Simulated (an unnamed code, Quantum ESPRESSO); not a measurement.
# From contact to tunnelling: a Al chain with one bond drawn out, part 4 of 5

Aim: how the conductance falls as the barrier grows, for a Al chain with one bond drawn out.

Quantum ESPRESSO 7.5; plane-wave DFT, PBE, GBRV ultrasoft pseudopotentials; cross-check by the unnamed code with PAW datasets.

So far. Step 6 (Transmission with pwcond.x, 1.2 Å): T goes from 1.83 to 0.820, a factor of 2.2. Step 7 (Cross-check with the unnamed code, 1.2 Å): the unnamed code finds T = 0.600 against pwcond's 0.820.

## Step 8: SCF with pw.x, 2 Å

Level of this step: plane-wave DFT, PBE, GBRV ultrasoft pseudopotentials (Quantum ESPRESSO 7.5).

j2.scf.in

```
&control
  prefix = 'j2.scf'
  outdir = './out'
  pseudo_dir = './pseudo'
  calculation = 'scf'
  tprnfor = .true.
/
&system
  ibrav = 0
  nat = 12
  ntyp = 1
  ecutwfc = 34
  ecutrho = 170
  occupations = 'smearing'
  smearing = 'mv'
  degauss = 0.01
/
&electrons
  conv_thr = 1e-07
  mixing_beta = 0.25
  electron_maxstep = 120
  mixing_mode = 'local-TF'
/
ATOMIC_SPECIES
  Al  26.9815  al_pbe_v1.uspp.F.UPF
CELL_PARAMETERS angstrom
  7.50000000000000 0.00000000000000 0.00000000000000
  0.00000000000000 7.50000000000000 0.00000000000000
  0.00000000000000 0.00000000000000 30.80000000000000
ATOMIC_POSITIONS crystal
  Al  0.500000000000 0.500000000000 0.000000000000
  Al  0.500000000000 0.500000000000 0.077922077922
  Al  0.500000000000 0.500000000000 0.155844155844
  Al  0.500000000000 0.500000000000 0.233766233766
  Al  0.500000000000 0.500000000000 0.311688311688
  Al  0.500000000000 0.500000000000 0.389610389610
  Al  0.500000000000 0.500000000000 0.532467532468
  Al  0.500000000000 0.500000000000 0.610389610390
  Al  0.500000000000 0.500000000000 0.688311688312
  Al  0.500000000000 0.500000000000 0.766233766234
  Al  0.500000000000 0.500000000000 0.844155844156
  Al  0.500000000000 0.500000000000 0.922077922078
K_POINTS automatic
  1 1 3 0 0 0
```

Launch:

```bash
$ OMP_NUM_THREADS=1 mpirun -n 4 pw.x -nk 1 -in j2.scf.in > j2.scf.out
```

Numbers of over 12 decimals in the logs are rounded to 6 here.

Output:

```text
[banner, memory and clock lines left out]
Program PWSCF v.7.5 starts
[...]
Message from routine setup:
[...]
number of electrons       =        36.00
     number of Kohn-Sham states=           22
     kinetic-energy cutoff     =      34.0000  Ry
     charge density cutoff     =     170.0000  Ry
[...]
number of k points=     2  Marzari-Vanderbilt smearing, width (Ry)=  0.0100
[...]
Dense  grid:   437805 G-vectors     FFT dimensions: (  60,  60, 243)
[...]
negative rho (up, down):  1.933E-06 0.000E+00
     Starting wfcs are   48 randomized atomic wfcs
[...]
negative rho (up, down):  7.502E-08 0.000E+00
[...]
estimated scf accuracy    <       0.43005333 Ry
[...]
negative rho (up, down):  2.830E-04 0.000E+00
[...]
estimated scf accuracy    <       0.36621754 Ry
[...]
negative rho (up, down):  3.571E-04 0.000E+00
[...]
estimated scf accuracy    <       0.09823591 Ry
[...]
negative rho (up, down):  2.506E-04 0.000E+00
[...]
estimated scf accuracy    <       0.05063381 Ry
[...]
negative rho (up, down):  7.358E-05 0.000E+00
[...]
estimated scf accuracy    <       0.02634135 Ry
[...]
negative rho (up, down):  6.492E-05 0.000E+00
[...]
estimated scf accuracy    <       0.02638924 Ry
[...]
negative rho (up, down):  1.657E-04 0.000E+00
[...]
estimated scf accuracy    <       0.01192028 Ry
[...]
negative rho (up, down):  3.078E-05 0.000E+00
[...]
estimated scf accuracy    <       0.02695571 Ry
[...]
negative rho (up, down):  4.244E-05 0.000E+00
[...]
estimated scf accuracy    <       0.01287909 Ry
[...]
negative rho (up, down):  2.132E-06 0.000E+00
[...]
estimated scf accuracy    <       0.00354873 Ry
[...]
negative rho (up, down):  6.200E-06 0.000E+00
[...]
estimated scf accuracy    <       0.00064157 Ry
[...]
negative rho (up, down):  1.259E-05 0.000E+00
[...]
estimated scf accuracy    <       0.00023185 Ry
[...]
negative rho (up, down):  2.470E-05 0.000E+00
[...]
estimated scf accuracy    <       0.00035515 Ry
[...]
negative rho (up, down):  5.017E-05 0.000E+00
[...]
estimated scf accuracy    <       0.00006792 Ry
[...]
negative rho (up, down):  4.814E-05 0.000E+00
[...]
estimated scf accuracy    <       0.00038692 Ry
[...]
negative rho (up, down):  4.893E-05 0.000E+00
[...]
estimated scf accuracy    <       0.00000770 Ry
[...]
negative rho (up, down):  4.735E-05 0.000E+00
[...]
estimated scf accuracy    <       0.00001480 Ry
[...]
negative rho (up, down):  5.424E-05 0.000E+00
[...]
estimated scf accuracy    <       0.00000168 Ry
[...]
negative rho (up, down):  5.604E-05 0.000E+00
[...]
estimated scf accuracy    <       0.00001383 Ry
[...]
negative rho (up, down):  5.581E-05 0.000E+00
[...]
estimated scf accuracy    <       0.00000052 Ry
[...]
negative rho (up, down):  5.666E-05 0.000E+00
[...]
estimated scf accuracy    <       0.00000026 Ry
[...]
negative rho (up, down):  5.088E-05 0.000E+00
[...]
estimated scf accuracy    <       0.00000015 Ry
[...]
negative rho (up, down):  4.695E-05 0.000E+00
[...]
estimated scf accuracy    <       0.00000183 Ry
[...]
negative rho (up, down):  4.844E-05 0.000E+00
[...]
estimated scf accuracy    <       0.00000021 Ry
[...]
negative rho (up, down):  4.964E-05 0.000E+00
[...]
the Fermi energy is    -2.6022 ev
!    total energy              =     -78.66073414 Ry
     estimated scf accuracy    <       0.00000007 Ry
     smearing contrib. (-TS)   =       0.00241838 Ry
     internal energy E=F+TS    =     -78.66315252 Ry
[...]
one-electron contribution =     -42.31589679 Ry
     hartree contribution      =      25.54185613 Ry
     xc contribution           =     -48.97642560 Ry
     ewald contribution        =     -12.91268625 Ry
     convergence has been achieved in  25 iterations
     negative rho (up, down):  4.964E-05 0.000E+00
[...]
Total force =     0.130613     Total SCF correction =     0.000194
[...]
```

This step gave:

* free energy: -1070.2338 eV
* Fermi energy: -2.602 eV

## Step 9: The open system, 2 Å

j2.cond.in

```
&inputcond
  outdir = './out'
  prefixt = 'j2.scf'
  tran_file = 'j2.cond.dat'
  bdl = 0.6400000000
  bds = 4.1066666667
  ikind = 1
  ewind = 4.0
  epsproj = 1e-05
  nz1 = 7
  energy0 = 2.0
  denergy = -0.1
/
1
  0.00000000 0.00000000 1.00000000
41
```

Launch:

```bash
$ OMP_NUM_THREADS=1 mpirun -n 4 pwcond.x -in j2.cond.in > j2.cond.out
```

Output:

```text
[banner, memory and clock lines left out]
Program PWCOND v.7.5 starts
[citation notice left out]

[...]
./out/j2.scf.save/

[...]
negative rho (up, down):  4.964E-05 0.000E+00
     Reading collected, re-writing distributed wavefunctions

===== INPUT FILE containing all the regions =====

     GEOMETRY:

     lattice parameter (alat)  =      14.1729  a.u.
     the volume                =   11691.4895 (a.u.)^3
     the cross section         =     200.8724 (a.u.)^2
     l of the unit cell        =       4.1067 (alat)
[...]
T_tot    -0.30000      0.15479E-02
   T_tot    -0.40000      0.00000E+00
   T_tot    -0.50000      0.00000E+00
   T_tot    -0.60000      0.00000E+00
   T_tot    -0.70000      0.00000E+00
   T_tot    -0.80000      0.00000E+00
   T_tot    -0.90000      0.00000E+00
   T_tot    -1.00000      0.00000E+00
   T_tot    -1.10000      0.00000E+00
   T_tot    -1.20000      0.00000E+00
   T_tot    -1.30000      0.21238E-01
   T_tot    -1.40000      0.47859E-01
   T_tot    -1.50000      0.64060E-01
   T_tot    -1.60000      0.73635E-01
   T_tot    -1.70000      0.78762E-01
   T_tot    -1.80000      0.80783E-01
   T_tot    -1.90000      0.80575E-01
   T_tot    -2.00000      0.78749E-01

[...]
```

This step gave:

```
transmission at the Fermi level, one spin : 0.05130
conductance                               : 0.05130 G₀
```

Per spin. The transmission by energy, zero at the Fermi level:

energy (eV), transmission and a bar:
```
    -2.00      0.039 ####
    -1.90      0.040 ####
    -1.70      0.039 ####
    -1.60      0.037 ####
    -1.40      0.024 ##
    -1.30      0.011 #
    -1.20      0.000 
    -1.00      0.000 
    -0.90      0.000 
    -0.80      0.000 
    -0.60      0.000 
    -0.50      0.000 
    -0.30      0.001 
    -0.20      0.008 #
    -0.10      0.035 ####
     0.00      0.051 #####
     0.10      0.047 #####
     0.20      0.040 ####
     0.30      0.036 ####
     0.50      0.034 ####
     0.60      0.036 ####
     0.80      0.046 #####
     0.90      0.054 ######
     1.00      0.076 ########
     1.20      0.094 ##########
     1.30      0.132 ##############
     1.40      0.153 ################
     1.60      0.193 ####################
     1.70      0.215 ######################
     1.90      0.264 ###########################
     2.00      0.292 ##############################
```

T goes from 0.820 to 0.0513, a factor of 16.

## Step 10: Cross-check with the unnamed code, 2 Å

Level of this step: plane-wave DFT, PBE, unnamed-code PAW (unnamed code).

input.yaml

```yaml
crystal:
  lattice:
    - [7.5, 0.0, 0.0]
    - [0.0, 7.5, 0.0]
    - [0.0, 0.0, 30.8]
  atoms:
    - { symbol: Al, position: [0.5, 0.5, 0.0] }
    - { symbol: Al, position: [0.5, 0.5, 0.0779220779] }
    - { symbol: Al, position: [0.5, 0.5, 0.1558441558] }
    - { symbol: Al, position: [0.5, 0.5, 0.2337662338] }
    - { symbol: Al, position: [0.5, 0.5, 0.3116883117] }
    - { symbol: Al, position: [0.5, 0.5, 0.3896103896] }
    - { symbol: Al, position: [0.5, 0.5, 0.5324675325] }
    - { symbol: Al, position: [0.5, 0.5, 0.6103896104] }
    - { symbol: Al, position: [0.5, 0.5, 0.6883116883] }
    - { symbol: Al, position: [0.5, 0.5, 0.7662337662] }
    - { symbol: Al, position: [0.5, 0.5, 0.8441558442] }
    - { symbol: Al, position: [0.5, 0.5, 0.9220779221] }
kpoints:
  mp_grid: { grid: [1, 1, 4] }
hamiltonian:
  xc: pbe
scf:
  occupations: { method: fermi_dirac, width: 0.1 }
  convergence: { dr2_threshold: 1.0e-08 }
output:
  transmission:
    leads: [[0, 1]]
    e_range: [-2.0, 2.0]
    de: 0.05
    kmesh: [1, 1]
    reduced_basis: true
  write_potential: true
  write_density: true
  volumetric_format: npy
```

Launch:

```bash
$ dft run input.yaml --threads 4 --pin off --max-ram 8192MiB --backend cpu --events-out ev --progress --plain --runs-dir out
```

Output:

```text
[...]
Crystal: 12 atoms, lattice volume = 1732.500 Å³
Basis set: ecut = 420 eV, 33903 PW (Γ)
Bands: 30, of which v1, the nominal top of the filled ones, is band 18 counted from 1 (17 counted from 0)
Symmetry: 16 space group operations
[...]
k-points: 3 of 4
[...]
k-point 2: bands = [... 14 lower, -2.7772, -2.7772, -2.6659, -2.5914, -2.5914, -2.3835, -2.3835, -2.0160, ... 8 higher]
--- Transmission ---
  basis      : 497 plane waves across, 38 finite elements along
  points     : 1, standing for a mesh of 1 x 1
[...]
channels       : 2.000000e0 a spin
[...]
junction   : crystal 0 to crystal 0, -0.50 to 27.90 Å
    transmission   : 4.565692e-2 a spin
[...]
[key lines of the parts left out:]
SCF converged after 12 iterations
Free energy (F): -6425.379275 eV
Fermi energy:    -2.562053 eV
```

Elapsed: 28 s, on 4 threads; peak memory 1.5 GiB.

This step gave:

- free energy: -6425.3793 eV
- energy at zero smearing: -6425.0188 eV
- smearing term TS: 0.7210 eV
- Fermi energy: -2.562 eV
- transmission at the Fermi level, one spin: 0.04566
- step of the lead's Hamiltonian over a period: 9 meV

Per spin. Transmission against energy, zero at the Fermi level:

```csv
energy (eV),transmission
-2.00,0.0404
-1.85,0.0410
-1.70,0.0397
-1.60,0.0370
-1.45,0.0285
-1.30,0.00931
-1.15,0
-1.05,0
-0.90,0
-0.75,0
-0.60,0
-0.50,0
-0.35,8.9e-4
-0.20,0.0119
-0.05,0.0392
0.00,0.0457
0.05,0.0487
0.20,0.0465
0.35,0.0429
0.50,0.0431
0.60,0.0450
0.75,0.0499
0.90,0.0580
1.05,0.0912
1.15,0.112
1.30,0.144
1.45,0.175
1.60,0.208
1.70,0.231
1.85,0.267
2.00,0.306
```

The unnamed code finds T = 0.0457 against pwcond's 0.0513.

## Step 11: SCF with pw.x, 3 Å

Level of this step: plane-wave DFT, PBE, GBRV ultrasoft pseudopotentials (Quantum ESPRESSO 7.5).

j3.scf.in

```
&control
  prefix = 'j3.scf'
  outdir = './out'
  pseudo_dir = './pseudo'
  calculation = 'scf'
  tprnfor = .true.
/
&system
  ibrav = 0
  nat = 12
  ntyp = 1
  ecutwfc = 34
  ecutrho = 170
  occupations = 'smearing'
  smearing = 'mv'
  degauss = 0.01
/
&electrons
  conv_thr = 1e-07
  mixing_beta = 0.25
  electron_maxstep = 120
  mixing_mode = 'local-TF'
/
ATOMIC_SPECIES
  Al  26.9815  al_pbe_v1.uspp.F.UPF
CELL_PARAMETERS angstrom
  7.50000000000000 0.00000000000000 0.00000000000000
  0.00000000000000 7.50000000000000 0.00000000000000
  0.00000000000000 0.00000000000000 31.80000000000000
ATOMIC_POSITIONS crystal
  Al  0.500000000000 0.500000000000 0.000000000000
  Al  0.500000000000 0.500000000000 0.075471698113
  Al  0.500000000000 0.500000000000 0.150943396226
  Al  0.500000000000 0.500000000000 0.226415094340
  Al  0.500000000000 0.500000000000 0.301886792453
  Al  0.500000000000 0.500000000000 0.377358490566
  Al  0.500000000000 0.500000000000 0.547169811321
  Al  0.500000000000 0.500000000000 0.622641509434
  Al  0.500000000000 0.500000000000 0.698113207547
  Al  0.500000000000 0.500000000000 0.773584905660
  Al  0.500000000000 0.500000000000 0.849056603774
  Al  0.500000000000 0.500000000000 0.924528301887
K_POINTS automatic
  1 1 3 0 0 0
```

Launch:

```bash
$ OMP_NUM_THREADS=1 mpirun -n 4 pw.x -nk 1 -in j3.scf.in > j3.scf.out
```

Output:

```text
[banner, memory and clock lines left out]
Program PWSCF v.7.5 starts
[...]
Message from routine setup:
[...]
number of electrons       =        36.00
     number of Kohn-Sham states=           22
     kinetic-energy cutoff     =      34.0000  Ry
     charge density cutoff     =     170.0000  Ry
[...]
number of k points=     2  Marzari-Vanderbilt smearing, width (Ry)=  0.0100
[...]
Dense  grid:   451685 G-vectors     FFT dimensions: (  60,  60, 250)
[...]
negative rho (up, down):  3.208E-06 0.000E+00
     Starting wfcs are   48 randomized atomic wfcs
[...]
estimated scf accuracy    <       0.43472935 Ry
[...]
negative rho (up, down):  1.280E-03 0.000E+00
[...]
estimated scf accuracy    <       0.37099526 Ry
[...]
negative rho (up, down):  3.039E-04 0.000E+00
[...]
estimated scf accuracy    <       0.07650569 Ry
[...]
negative rho (up, down):  7.611E-06 0.000E+00
[...]
estimated scf accuracy    <       0.04737432 Ry
[...]
negative rho (up, down):  1.163E-04 0.000E+00
[...]
estimated scf accuracy    <       0.04102002 Ry
[...]
negative rho (up, down):  2.969E-04 0.000E+00
[...]
estimated scf accuracy    <       0.01559195 Ry
[...]
negative rho (up, down):  1.452E-04 0.000E+00
[...]
estimated scf accuracy    <       0.00772619 Ry
[...]
negative rho (up, down):  7.355E-05 0.000E+00
[...]
estimated scf accuracy    <       0.00493802 Ry
[...]
negative rho (up, down):  7.650E-05 0.000E+00
[...]
estimated scf accuracy    <       0.00145056 Ry
[...]
negative rho (up, down):  1.548E-04 0.000E+00
[...]
estimated scf accuracy    <       0.00108950 Ry
[...]
negative rho (up, down):  2.531E-04 0.000E+00
[...]
estimated scf accuracy    <       0.00296954 Ry
[...]
negative rho (up, down):  6.867E-05 0.000E+00
[...]
estimated scf accuracy    <       0.00030378 Ry
[...]
negative rho (up, down):  6.861E-05 0.000E+00
[...]
estimated scf accuracy    <       0.00018879 Ry
[...]
negative rho (up, down):  1.341E-04 0.000E+00
[...]
estimated scf accuracy    <       0.00006445 Ry
[...]
negative rho (up, down):  1.221E-04 0.000E+00
[...]
estimated scf accuracy    <       0.00006023 Ry
[...]
negative rho (up, down):  9.598E-05 0.000E+00
[...]
estimated scf accuracy    <       0.00004965 Ry
[...]
negative rho (up, down):  9.635E-05 0.000E+00
[...]
estimated scf accuracy    <       0.00004159 Ry
[...]
negative rho (up, down):  8.504E-05 0.000E+00
[...]
estimated scf accuracy    <       0.00001310 Ry
[...]
negative rho (up, down):  8.524E-05 0.000E+00
[...]
estimated scf accuracy    <       0.00000117 Ry
[...]
negative rho (up, down):  8.834E-05 0.000E+00
[...]
estimated scf accuracy    <       0.00000097 Ry
[...]
negative rho (up, down):  9.090E-05 0.000E+00
[...]
estimated scf accuracy    <       0.00000203 Ry
[...]
negative rho (up, down):  8.850E-05 0.000E+00
[...]
estimated scf accuracy    <       0.00000397 Ry
[...]
negative rho (up, down):  8.810E-05 0.000E+00
[...]
estimated scf accuracy    <       0.00000143 Ry
[...]
negative rho (up, down):  8.934E-05 0.000E+00
[...]
estimated scf accuracy    <       0.00000080 Ry
[...]
negative rho (up, down):  8.966E-05 0.000E+00
[...]
estimated scf accuracy    <       0.00000048 Ry
[...]
negative rho (up, down):  8.933E-05 0.000E+00
[...]
estimated scf accuracy    <       0.00000026 Ry
[...]
negative rho (up, down):  8.922E-05 0.000E+00
[...]
estimated scf accuracy    <       0.00000017 Ry
[...]
negative rho (up, down):  8.910E-05 0.000E+00
[...]
the Fermi energy is    -2.6773 ev
!    total energy              =     -78.66133338 Ry
     estimated scf accuracy    <       0.00000008 Ry
     smearing contrib. (-TS)   =       0.00428366 Ry
     internal energy E=F+TS    =     -78.66561703 Ry
[...]
one-electron contribution =     -46.00264757 Ry
     hartree contribution      =      27.33101360 Ry
     xc contribution           =     -48.99762527 Ry
     ewald contribution        =     -10.99635780 Ry
     convergence has been achieved in  28 iterations
     negative rho (up, down):  8.910E-05 0.000E+00
[...]
Total force =     0.143487     Total SCF correction =     0.000207
[...]
```

This step gave:

* free energy: -1070.2420 eV
* Fermi energy: -2.677 eV

## Step 12: Transmission with pwcond.x, 3 Å

j3.cond.in

```
&inputcond
  outdir = './out'
  prefixt = 'j3.scf'
  tran_file = 'j3.cond.dat'
  bdl = 0.6400000000
  bds = 4.2400000000
  ikind = 1
  ewind = 4.0
  epsproj = 1e-05
  nz1 = 7
  energy0 = 2.0
  denergy = -0.1
/
1
  0.00000000 0.00000000 1.00000000
41
```

Launch:

```bash
$ OMP_NUM_THREADS=1 mpirun -n 4 pwcond.x -in j3.cond.in > j3.cond.out
```

Output:

```text
[banner, memory and clock lines left out]
Program PWCOND v.7.5 starts
[citation notice left out]

[...]
./out/j3.scf.save/

[...]
negative rho (up, down):  8.910E-05 0.000E+00
     Reading collected, re-writing distributed wavefunctions

===== INPUT FILE containing all the regions =====

     GEOMETRY:

     lattice parameter (alat)  =      14.1729  a.u.
     the volume                =   12071.0833 (a.u.)^3
     the cross section         =     200.8724 (a.u.)^2
     l of the unit cell        =       4.2400 (alat)
[...]
T_tot    -0.30000      0.55721E-04
   T_tot    -0.40000      0.00000E+00
   T_tot    -0.50000      0.00000E+00
   T_tot    -0.60000      0.00000E+00
   T_tot    -0.70000      0.00000E+00
   T_tot    -0.80000      0.00000E+00
   T_tot    -0.90000      0.00000E+00
   T_tot    -1.00000      0.00000E+00
   T_tot    -1.10000      0.00000E+00
   T_tot    -1.20000      0.00000E+00
   T_tot    -1.30000      0.17534E-02
   T_tot    -1.40000      0.34422E-02
   T_tot    -1.50000      0.44714E-02
   T_tot    -1.60000      0.50563E-02
   T_tot    -1.70000      0.53310E-02
   T_tot    -1.80000      0.53837E-02
   T_tot    -1.90000      0.52761E-02
   T_tot    -2.00000      0.50545E-02

[...]
```

Numbers from this step:

```
transmission at the Fermi level, one spin : 0.002620
conductance                               : 0.002620 G₀
```

Per spin. The transmission by energy, zero at the Fermi level:

```csv
energy (eV),transmission
-2.00,0.00253
-1.90,0.00264
-1.70,0.00267
-1.60,0.00253
-1.40,0.00172
-1.30,8.8e-4
-1.20,0
-1.00,0
-0.90,0
-0.80,0
-0.60,0
-0.50,0
-0.30,2.8e-5
-0.20,3.1e-4
-0.10,0.00167
0.00,0.00262
0.10,0.00241
0.20,0.00217
0.30,0.00206
0.50,0.00211
0.60,0.00230
0.80,0.00316
0.90,0.00387
1.00,0.00691
1.20,0.00885
1.30,0.0171
1.40,0.0213
1.60,0.0301
1.70,0.0353
1.90,0.0483
2.00,0.0564
```

T goes from 0.0513 to 0.00262, a factor of 20.

(Continued in part 5 of 5.)

[Logs are printed without paths, hosts, clocks, repeated set-up lines and the standing remarks that a program may print on its own settings, such as how far it seeks lower states.]

[Hosts, paths, dates, database ids (printed as entryN), source tags and the programs' standing remarks are cut or masked in the printed files.]

[Maps of the electrostatic potential energy from the unnamed code leave out the sawtooth potential of an applied field or a dipole correction, so their vacuum need not be flat; planar profiles and work functions include it.]
